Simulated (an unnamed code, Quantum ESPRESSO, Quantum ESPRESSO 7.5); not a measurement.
## honeycomb ZnO, 1 layer: response to a perpendicular field

How does honeycomb ZnO, 1 layer respond to a gate-like field without added charge?

Program: Quantum ESPRESSO 7.5. Level of theory: plane-wave DFT, PBE, GBRV ultrasoft pseudopotentials (geometry and cross-check by the unnamed code with PAW datasets; geometry under PBE). Results are calculated unless marked as measured.

**1. The structure**

The cell holds 2 atoms: 1 O and 1 Zn. Cell: a = 3.290 Å, b = 3.290 Å, c = 17.000 Å, α = 90.0°, β = 90.0°, γ = 120.0°. It derives from ZnO. Vacuum lies along c.

As a file:

```cif
data_structure
_symmetry_space_group_name_H-M 'P 1'
_symmetry_Int_Tables_number 1
_cell_length_a 3.2900
_cell_length_b 3.2900
_cell_length_c 17.0000
_cell_angle_alpha 90.000
_cell_angle_beta 90.000
_cell_angle_gamma 120.000
_cell_volume 159.36
loop_
_atom_site_label
_atom_site_type_symbol
_atom_site_fract_x
_atom_site_fract_y
_atom_site_fract_z
_atom_site_occupancy
O1 O 0.66667 0.33333 0.50000 1
Zn2 Zn 0.33333 0.66667 0.50000 1
```

This sheet is a model structure: its symmetry is held, and its stability is not tested here.

**2. Geometry from the unnamed code**

The geometry comes first, from a plane-wave PAW code, so that the later runs on this slab share one structure.

Input file input.yaml:

```yaml
crystal:
  lattice:
    - [3.29, 0.0, 0.0]
    - [-1.645, 2.8492235785, 0.0]
    - [0.0, 0.0, 17.0]
  atoms:
    - { symbol: O, position: [0.6666666667, 0.3333333333, 0.5] }
    - { symbol: Zn, position: [0.3333333333, 0.6666666667, 0.5] }
kpoints:
  mp_grid: { grid: [12, 12, 1] }
hamiltonian:
  xc: pbe
scf:
  occupations: { method: fermi_dirac, width: 0.05 }
  convergence: { dr2_threshold: 1.0e-08 }
efield:
  axis: 3
  dipole_correction: true
  ramp_position: 0.97
  ramp_width: 0.04
relax:
  f_tol: 0.01
  cell: { fix: [c, alpha, beta] }
output:
  write_potential: true
  write_density: true
  volumetric_format: npy
```

Launch:

```bash
> dft run input.yaml --threads 4 --pin off --max-ram 8192MiB --backend cpu --events-out ev --progress --plain --runs-dir out
```

Numbers of over 12 decimals in the logs are rounded to 6 here.

What it wrote:

```text
Warning: relax.cell: scf.convergence.dr2_threshold = 1e-8 eV is looser than the 2e-10 eV advised for a relaxation that steers and ends on the stress (1e-10 eV for each atom of the cell: 2). What an SCF threshold leaves in a stress goes as its square root, and in the free energy as the threshold itself, and one threshold admits the most on a small cell: [figures from the program's tests cut] Set scf.convergence.dr2_threshold to 2e-10 eV or tighter. The threshold is an SCF's pass mark: one that does not reach it within its budget of iterations ends unconverged, or closes short of it on a stop that the run arms, and scf.convergence.dr2_threshold's page says what that costs each kind of run
Engine: dft, x86_64-unknown-linux-gnu
Pseudopotentials: kind: paw
Pseudopotential: O, paw, valence charge 6, recommended cutoff 420 eV (normal), O.paw
Pseudopotential: Zn, paw, valence charge 12, recommended cutoff 420 eV (normal), Zn.paw
Functional definition: PBE
  parameter kappa = 0.804
  parameter beta = 0.066725
  exchange = pbe_x(kappa = kappa, mu = beta*pi^2/3)
  correlation = pbe_c(beta = beta)
Crystal: 2 atoms, lattice volume = 159.357 Å³
Basis set: ecut = 420 eV, 3165 PW (Γ), exchange–correlation on 48×48×240 points (8 copies of the dense FFT grid, shifted against one another)
Bands: 13, of which v1, the nominal top of the filled ones, is band 9 counted from 1 (8 counted from 0)
Symmetry: 6 space group operations
k-points: 19 of 144 (time reversal used)
Non-local potential: O, projectors of the file, l = 0: 2, l = 1: 2, l = 2: 1
Non-local potential: Zn, projectors of the file, l = 0: 2, l = 1: 2, l = 2: 3, l = 3: 1
PAW form: soft (Blöchl's): semilocal exchange-correlation on the pseudo side does not see the compensation charge
PAW one-centre angular grid: O, 110 points (default); XC on 64 Gauss nodes
PAW one-centre angular grid: Zn, 590 points (default); XC on 64 Gauss nodes
Initial density: superposition of atomic densities (neutral atoms: chi_scale 0, normalization atom), corrected by the library's trained network
Initial wavefunctions: pseudopotential atomic-orbital guess
Functional: x = pbe(κ = 0.804, μ = 0.219515), c = pbe(β = 0.066725)
SCF iter   1: F=—  HF=-3886.401176 eV  |F-HF|=—  |Δ(HF+E_count)|=         —  Δρ=1.99e-3  dr2=3.02e-3  ethr=1.77e-3  p=0.000 e·Å  D=4.85e-5 V/Å  ΔV_dip=-0.00 eV  dr2_dipole=2.48e-9  V_vac-E_F(+/−)=4.50/4.50 eV  ⟨swp⟩=6.4  Hψ=1545  notcnv=0
efield: sawtooth ramp at fractional position 0.9700 (set: `efield.ramp_position`, or a place that a band, a saddle search or an elastic batch's reference lends), width 0.0400; the density the first Hamiltonian is built on has a dipole p = 0.000 e·Å; the dipole correction subtracts the counter field D = 4.85e-5 V/Å, which shifts the + side's vacuum level by -0.00 eV against the − side's; the planar-averaged density in the ramp window peaks in size at 1.2e-5 e/Å³
preconditioner: auto → none  [insulator: Δε(μ)=1.660 eV  Ē_g=11.781 eV  σ=0.050 eV  W_gap=1.00  n_scr=10 (ndim 8)  ℏωp=12.5 eV  f_vac=0.781  D(μ)=0.00/eV (n_scr^D=0)  ε∞_Penn≈2.1]
SCF iter   2: F=—  HF=-3886.402202 eV  |F-HF|=—  |Δ(HF+E_count)|=   1.03e-3  Δρ=6.85e-4  dr2=4.93e-4  ethr=1.68e-5  p=0.000 e·Å  D=1.09e-5 V/Å  ΔV_dip=-0.00 eV  dr2_dipole=3.68e-13  V_vac-E_F(+/−)=4.43/4.43 eV  ⟨swp⟩=2.0  Hψ=621  notcnv=0
SCF iter   3: F=—  HF=-3886.402332 eV  |F-HF|=—  |Δ(HF+E_count)|=   1.30e-4  Δρ=4.68e-4  dr2=2.06e-4  ethr=2.74e-6  p=0.000 e·Å  D=1.17e-5 V/Å  ΔV_dip=-0.00 eV  dr2_dipole=1.25e-10  V_vac-E_F(+/−)=4.41/4.41 eV  ⟨swp⟩=2.0  Hψ=446  notcnv=0
SCF iter   4: F=—  HF=-3886.402574 eV  |F-HF|=—  |Δ(HF+E_count)|=   2.42e-4  Δρ=2.89e-4  dr2=7.12e-5  ethr=1.14e-6  p=0.000 e·Å  D=5.29e-6 V/Å  ΔV_dip=-0.00 eV  dr2_dipole=7.55e-11  V_vac-E_F(+/−)=4.40/4.40 eV  ⟨swp⟩=2.3  Hψ=431  notcnv=0
SCF iter   5: F=—  HF=-3886.402658 eV  |F-HF|=—  |Δ(HF+E_count)|=   8.44e-5  Δρ=7.03e-5  dr2=5.24e-6  ethr=3.96e-7  p=-0.000 e·Å  D=-4.80e-7 V/Å  ΔV_dip=0.00 eV  dr2_dipole=7.32e-12  V_vac-E_F(+/−)=4.39/4.39 eV  ⟨swp⟩=2.9  Hψ=461  notcnv=0
SCF iter   6: F=—  HF=-3886.402657 eV  |F-HF|=—  |Δ(HF+E_count)|=   1.39e-6  Δρ=8.39e-6  dr2=8.17e-8  ethr=2.91e-8  p=-0.000 e·Å  D=-3.08e-6 V/Å  ΔV_dip=0.00 eV  dr2_dipole=7.01e-13  V_vac-E_F(+/−)=4.38/4.38 eV  ⟨swp⟩=2.0  Hψ=457  notcnv=0
SCF iter   7: F=-3886.402658 eV  HF=-3886.402658 eV  |F-HF|=7.42e-9  |Δ(HF+E_count)|=   8.21e-7  Δρ=2.08e-6  dr2=4.96e-9  ethr=5.56e-11  p=-0.000 e·Å  D=-1.99e-6 V/Å  ΔV_dip=0.00 eV  dr2_dipole=2.31e-12  V_vac-E_F(+/−)=4.38/4.38 eV  ⟨swp⟩=8.0  Hψ=1487  notcnv=0
SCF 1 converged in 7 iterations: F = -3886.402658 eV  dr2 = 4.96e-9
  greatest PAW one-centre occupation: 0.988 electrons in one spin orbital (limit 2), on the Zn atom at site 1 (counted from 0), in its partial waves of l = 2
relax step   1: F+E_penalty+E_count = -3886.40265785 eV  Δ(F+E_penalty+E_count) = +0.000e0 eV  max|allowed force component| = 2.590e-6 eV/Å  Δτ_max = 0.0000 Å  P = -0.212 GPa  Ω = 159.357 Å³  fix = [c, alpha, beta]  reactions: c +0.000 GPa  (7 SCF iters, accepted)
Crystal: 2 atoms, lattice volume = 158.836 Å³
Initial density: handed on by an earlier stage of this run
Initial wavefunctions: those handed on with the density
iter 1 solved again at ethr=7.73e-7 eV; its pass at ethr=3.10e-3 eV (dr2=1.39e-4 eV) is discarded
SCF iter   1: F=—  HF=-3886.403809 eV  |F-HF|=—  |Δ(HF+E_count)|=         —  Δρ=2.88e-4  dr2=1.34e-4  ethr=7.73e-7  p=-0.000 e·Å  D=-2.00e-6 V/Å  ΔV_dip=0.00 eV  dr2_dipole=3.81e-12  V_vac-E_F(+/−)=4.38/4.38 eV  ⟨swp⟩=2.2  Hψ=1540  notcnv=0
efield: sawtooth ramp at fractional position 0.9700 (set: `efield.ramp_position`, or a place that a band, a saddle search or an elastic batch's reference lends), width 0.0400; the density the first Hamiltonian is built on has a dipole p = -0.000 e·Å; the dipole correction subtracts the counter field D = -2.00e-6 V/Å, which shifts the + side's vacuum level by +0.00 eV against the − side's; the planar-averaged density in the ramp window peaks in size at 4.0e-6 e/Å³
preconditioner: auto → none  [insulator: Δε(μ)=1.663 eV  Ē_g=11.956 eV  σ=0.050 eV  W_gap=1.00  n_scr=10 (ndim 8)  ℏωp=12.5 eV  f_vac=0.776  D(μ)=0.00/eV (n_scr^D=0)  ε∞_Penn≈2.1]
SCF iter   2: F=—  HF=-3886.403797 eV  |F-HF|=—  |Δ(HF+E_count)|=   1.21e-5  Δρ=2.65e-4  dr2=8.81e-5  ethr=7.47e-7  p=-0.000 e·Å  D=-3.48e-6 V/Å  ΔV_dip=0.00 eV  dr2_dipole=7.65e-13  V_vac-E_F(+/−)=4.36/4.36 eV  ⟨swp⟩=2.0  Hψ=418  notcnv=0
[...]
efield: sawtooth ramp at fractional position 0.9700 (set: `efield.ramp_position`, or a place that a band, a saddle search or an elastic batch's reference lends), width 0.0400; the density the first Hamiltonian is built on has a dipole p = -0.000 e·Å; the dipole correction subtracts the counter field D = -3.07e-6 V/Å, which shifts the + side's vacuum level by +0.00 eV against the − side's; the planar-averaged density in the ramp window peaks in size at 4.0e-6 e/Å³
preconditioner: auto → none  [insulator: Δε(μ)=1.667 eV  Ē_g=11.978 eV  σ=0.050 eV  W_gap=1.00  n_scr=10 (ndim 8)  ℏωp=12.5 eV  f_vac=0.776  D(μ)=0.00/eV (n_scr^D=0)  ε∞_Penn≈2.1]
SCF iter   2: F=—  HF=-3886.404581 eV  |F-HF|=—  |Δ(HF+E_count)|=   2.02e-5  Δρ=3.44e-4  dr2=1.48e-4  ethr=1.26e-6  p=-0.000 e·Å  D=-2.02e-6 V/Å  ΔV_dip=0.00 eV  dr2_dipole=3.88e-13  V_vac-E_F(+/−)=4.33/4.33 eV  ⟨swp⟩=2.0  Hψ=418  notcnv=0
SCF iter   3: F=—  HF=-3886.404546 eV  |F-HF|=—  |Δ(HF+E_count)|=   3.53e-5  Δρ=5.33e-5  dr2=2.12e-6  ethr=8.20e-7  p=-0.000 e·Å  D=-2.33e-6 V/Å  ΔV_dip=0.00 eV  dr2_dipole=5.81e-16  V_vac-E_F(+/−)=4.34/4.34 eV  ⟨swp⟩=2.4  Hψ=375  notcnv=0
SCF iter   4: F=—  HF=-3886.404554 eV  |F-HF|=—  |Δ(HF+E_count)|=   8.20e-6  Δρ=2.30e-5  dr2=5.04e-7  ethr=1.18e-8  p=-0.000 e·Å  D=-2.47e-6 V/Å  ΔV_dip=0.00 eV  dr2_dipole=1.08e-13  V_vac-E_F(+/−)=4.34/4.34 eV  ⟨swp⟩=2.1  Hψ=408  notcnv=0
SCF iter   5: F=-3886.404554 eV  HF=-3886.404554 eV  |F-HF|=3.49e-9  |Δ(HF+E_count)|=   3.18e-7  Δρ=2.88e-6  dr2=8.25e-9  ethr=5.56e-11  p=-0.000 e·Å  D=-2.31e-6 V/Å  ΔV_dip=0.00 eV  dr2_dipole=2.10e-16  V_vac-E_F(+/−)=4.34/4.34 eV  ⟨swp⟩=6.9  Hψ=1642  notcnv=0
SCF 3 converged in 5 iterations: F = -3886.404554 eV  dr2 = 8.25e-9
relax step   3: F+E_penalty+E_count = -3886.40455386 eV  Δ(F+E_penalty+E_count) = -7.743e-4 eV  max|allowed force component| = 2.904e-6 eV/Å  Δτ_max = 0.0000 Å  P = +0.004 GPa  Ω = 158.164 Å³  energy of the carried Pulay correction = +7.127e-4 eV  fix = [c, alpha, beta]  reactions: c +0.004 GPa  (5 SCF iters, accepted)
Initial wavefunctions: pseudopotential atomic-orbital guess (no wavefunctions were taken with the density)
iter 1 solved again at ethr=2.27e-7 eV; its pass at ethr=3.10e-3 eV (dr2=4.08e-5 eV) is discarded
SCF iter   1: F=—  HF=-3886.403895 eV  |F-HF|=—  |Δ(HF+E_count)|=         —  Δρ=2.40e-5  dr2=1.64e-7  ethr=2.27e-7  p=-0.000 e·Å  D=-2.31e-6 V/Å  ΔV_dip=0.00 eV  dr2_dipole=5.04e-15  V_vac-E_F(+/−)=4.34/4.34 eV  ⟨swp⟩=3.2  Hψ=2240  notcnv=0
efield: sawtooth ramp at fractional position 0.9700 (set: `efield.ramp_position`, or a place that a band, a saddle search or an elastic batch's reference lends), width 0.0400; the density the first Hamiltonian is built on has a dipole p = -0.000 e·Å; the dipole correction subtracts the counter field D = -2.31e-6 V/Å, which shifts the + side's vacuum level by +0.00 eV against the − side's; the planar-averaged density in the ramp window peaks in size at 4.0e-6 e/Å³
preconditioner: auto → none  [insulator: Δε(μ)=1.656 eV  Ē_g=11.966 eV  σ=0.050 eV  W_gap=1.00  n_scr=10 (ndim 8)  ℏωp=12.5 eV  f_vac=0.776  D(μ)=0.00/eV (n_scr^D=0)  ε∞_Penn≈2.1]
SCF iter   2: F=—  HF=-3886.403901 eV  |F-HF|=—  |Δ(HF+E_count)|=   6.15e-6  Δρ=1.37e-5  dr2=1.40e-7  ethr=9.09e-10  p=-0.000 e·Å  D=-2.26e-6 V/Å  ΔV_dip=0.00 eV  dr2_dipole=4.44e-15  V_vac-E_F(+/−)=4.34/4.34 eV  ⟨swp⟩=2.0  Hψ=418  notcnv=0
SCF iter   3: F=—  HF=-3886.403901 eV  |F-HF|=—  |Δ(HF+E_count)|=   5.22e-8  Δρ=9.19e-6  dr2=8.36e-8  ethr=7.75e-10  p=-0.000 e·Å  D=-2.31e-6 V/Å  ΔV_dip=0.00 eV  dr2_dipole=3.99e-15  V_vac-E_F(+/−)=4.34/4.34 eV  ⟨swp⟩=2.0  Hψ=418  notcnv=0
SCF iter   4: F=-3886.403901 eV  HF=-3886.403901 eV  |F-HF|=4.96e-10  |Δ(HF+E_count)|=   1.08e-8  Δρ=8.18e-7  dr2=2.91e-10  ethr=5.56e-11  p=-0.000 e·Å  D=-2.29e-6 V/Å  ΔV_dip=0.00 eV  dr2_dipole=4.47e-16  V_vac-E_F(+/−)=4.34/4.34 eV  ⟨swp⟩=6.7  Hψ=1658  notcnv=0
SCF 4 converged in 4 iterations: F = -3886.403901 eV  dr2 = 2.91e-10
relax step   4: F+E_penalty+E_count = -3886.40390100 eV  Δ(F+E_penalty+E_count) = +6.529e-4 eV  max|allowed force component| = 2.841e-6 eV/Å  Δτ_max = 0.0000 Å  P = -0.004 GPa  Ω = 158.164 Å³  fix = [c, alpha, beta]  reactions: c +0.000 GPa  stress off target by 5.42e-3 GPa on what of the cell is left free  SCF on the basis re-selected at this cell (its energy is not comparable with the rows above)  (4 SCF iters)
basis re-selected at this cell: Δ(F+E_penalty+E_count) = +6.529e-4 eV, ΔP = -0.007 GPa vs the last step (what re-selecting the basis moved, of the pressure what is left beyond the Pulay correction that the steps carried, after the strain that the cell walked since its last selection, with what the two solves' SCF thresholds leave and, on support functions, any second-order correction that the steps lacked; it is no m [...]
WARN: The output density's exchange-correlation potential varies sharply where the density is thin. Do not read a vacuum level from v_tot or v_xc, or from such a field of the output density. On a cell that repeats whose density bears no net charge and no dipole along the vacuum's axis use v_es (v_loc + v_h of the components); under efield.dipole_correction with no amplitude use v_es + v_field, which holds any externa [...]
SCF converged after 4 iterations
Free energy (F): -3886.403901 eV
Harris-Foulkes:  -3886.403901 eV  (|F-HF|=4.96e-10)
Internal energy: -3886.403901 eV  (E = F + TS)
E sigma→0 (E₀):  -3886.403901 eV
Fermi energy:    -2.476807 eV
Dipole field:    D = -0.000002 V/Å  (p = -0.000002 e·Å, saw-weighted, corrected)
Work function:   Φ+ = 4.3372 eV   Φ− = 4.3372 eV
Levels:          The Fermi level and band energies are counted from a zero that moves with the ramp; work functions are not
--- Per-component energies (eV) ---
  E_band       = -157.914882
  E_kinetic    = 304.160998
  E_local      = -9389.610831  (includes V_loc(G=0)·N_el)
  E_nonlocal   = 665.903991
  E_hartree    = 4421.092366
  E_xc         = -209.286440
  E_vxc        = -143.845765  (∫ρ·V_xc dr)
  E_paw        = -1988.489549  (= ΣΔE_a)
  E_vpaw       = -436.709839  (= ΣTr[D̂ρ^β])
  E_aug_tail   = 0.002109  (compensation charges beyond the density's cutoff)
  E_efield     = 0.000000  (sawtooth field / dipole correction)
  E_vefield    = 0.000007  (∫n·V_field dr)
  E_ewald      = 2309.823455
  E_smearing   = -0.000000  (= −TS)
  E_closure    = -0.000000  (closes the sum)
  Σ components = -3886.403901   (vs F -3886.403901, Δ=0.00e0)
--- Forces (eV/Å), atoms counted from 1 ---
  atom   1  O      0.00000000     0.00000000     0.00000282
  atom   2  Zn     0.00000000     0.00000000    -0.00000286
  max |Σ_I F_I| component: 3.99e-8 eV/Å
--- Stress (GPa, compression-positive) ---
       -0.005422       0.000000       0.000000
        0.000000      -0.005422       0.000000
        0.000000       0.000000       0.000117
  P = ⅓ Tr σ = -0.0036 GPa (-0.036 kbar)
--- Band table (eV; the first three rows and the last of 19) ---
  k-point 0: bands = [... 5 lower, -8.0957, -5.8721, -3.3285, -3.3285, -1.6721, 1.1299, 1.7466, 2.7139]
  k-point 1: bands = [... 5 lower, -8.0984, -5.7549, -3.7282, -3.4476, -1.2766, 1.2155, 1.8856, 2.8571]
  k-point 2: bands = [... 5 lower, -8.0975, -5.4492, -4.5032, -3.7728, -0.5060, 1.4605, 2.2964, 3.2794]
  k-point 18: bands = [... 5 lower, -7.4490, -7.0717, -6.9910, -4.0673, 3.4850, 3.9493, 5.6149, 6.2765]
--- Relaxed structure (3 steps of the walk, 3 accepted, 1 SCFs on fresh bases) ---
  F+E_penalty+E_count = -3886.40390100 eV   max|allowed force component| = 2.841e-6 eV/Å   (the final SCF, on the basis selected at the relaxed cell)
  cell:  # Å, volume = 158.1635 Å³
    - [3.277656, -9.136295797768123e-19, 0]
    - [-1.638828, 2.838533, 0]
    - [0, 0, 17.0]
  atoms:
    - { symbol: O, position: [0.666667, 0.333333, 0.500000] }
    - { symbol: Zn, position: [0.333333, 0.666667, 0.500000] }
```

Elapsed: 4.7 s, on 4 threads of Intel Xeon Platinum 8375C at 2.90GHz (Ice Lake), shared host; peak memory 0.5 GiB.

The steps of the relaxation:

```tsv
step	energy less that of the first step (eV)	largest force component (eV/Å)	pressure (GPa)	volume (Å³)
1	0.0000	0.0000	-0.21	159.36
2	-0.0011	0.0000	-0.12	158.84
3	-0.0019	0.0000	0.00	158.16
4*	-0.0012	0.0000	0.00	158.16
```

Relaxation steps marked * repeat the geometry before them on a plane-wave basis chosen anew for their cell, so energy and pressure can jump there.

```tsv
cell as run	before	after	change
a (Å)	3.290	3.278	-0.4 %
b (Å)	3.290	3.278	-0.4 %
```

Final coordinates:

```xyz
2
Lattice="3.2777 0.0000 0.0000 -1.6388 2.8385 0.0000 0.0000 0.0000 17.0000" Properties=species:S:1:pos:R:3
O     1.6388    0.9462    8.5000
Zn    0.0000    1.8924    8.5000
```

Read from the output:

- free energy: -3886.4039 eV
- Fermi energy: -2.477 eV
- gap by band count: 1.656 eV
- symmetry operations: 6
- dipole along the normal: -1.98e-6 e·Å
- vacuum level at the upper face over a Fermi level inside the gap: 4.337 eV
- vacuum level at the lower face over a Fermi level inside the gap: 4.337 eV

(Part 1 of 5 ends here.)

[Logs are printed without paths, hosts, clocks, repeated set-up lines and the standing remarks that a program may print on its own settings, such as how far it seeks lower states.]

[Hosts, paths, dates, database ids (printed as entryN), source tags and the programs' standing remarks are cut or masked in the printed files.]

[Maps of the electrostatic potential energy from the unnamed code leave out the sawtooth potential of an applied field or a dipole correction, so their vacuum need not be flat; planar profiles and work functions include it.]
